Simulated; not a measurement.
# Calculated records

### λ, α²F and ρ(T) of Mg-Hf-Hf-Mg stack of (111) layers

The cell holds 4 atoms: 2 Mg and 2 Hf. Its edges and angles: a = 3.117 Å, b = 3.117 Å, c = 39.312 Å, α = 90.0°, β = 90.0°, γ = 120.0°. Vacuum lies along c.

```yaml
method: DFT PBEsol, scalar-relativistic, plane waves, PAW; PAW set soft_1
program: unnamed code
settings_of_one_run: cutoff 420 eV, 12×12×1 k-mesh, Methfessel-Paxton occupations, smearing width 0.2 eV, 18×18×1 scattering mesh, 3×3×1 q-mesh, PAW set soft 1
cost: 9 runs, 40 min in all on 4 threads of Arm Neoverse V2, shared host (the runs of this entry)
notes: In doubt: the program doubts the meshes or the phonons of the coupling sums (in some of the runs), which bears on λ, Tc and transport values. Values taken over the cell’s volume include its vacuum. The program’s warnings: eigensolver not converged, symmetry narrowed by fft grid and vibrations at or below zero. The resistivity is not converged: the component that moves most changes by 19 % between the two finest meshes at 300 K. No spin–orbit coupling, which matters for Hf. The structure is a hand-built model. In the run quoted no mode is imaginary at the wavevectors of the 3×3×1 mesh; another run of the session found or stopped at an imaginary mode. In the plain interpolation 0.11 % of the modes are imaginary. A coarser run stopped at an imaginary mode, so the soft modes hang on the meshes. Only scattering by harmonic phonons counts; impurities, grain boundaries and thermal expansion are left out. The structure was built by hand as an ordered model, and its stability against other phases was not tested.
run: PBEsol, q 3×3×1, k 12×12×1, scattering 18×18×1
coupling_constant_lambda: 1.17
log_mean_phonon_energy_omega_log: 6.51 meV
states_at_the_fermi_level: 2.09 states/eV/spin/cell
sheet_resistance_at_300_k: 396 Ω per square
change_between_its_two_finest_scattering_meshes: λ 19 %, resistivity at 300 K 19 %
time_of_that_run: 15 min
```

On the last rung that gave a resistivity at the base settings (q 3×3×1, k 12×12×1, scattering 18×18×1), Mg-Hf-Hf-Mg stack of (111) layers has λ = 1.2 and a phonon-limited sheet resistance of 396 Ω per square at 300 K.

[Logs are printed without paths, hosts, clocks, repeated set-up lines and the standing remarks that a program may print on its own settings, such as how far it seeks lower states.]

[Hosts, paths, dates, database ids (printed as entryN), source tags and the programs' standing remarks are cut or masked in the printed files.]
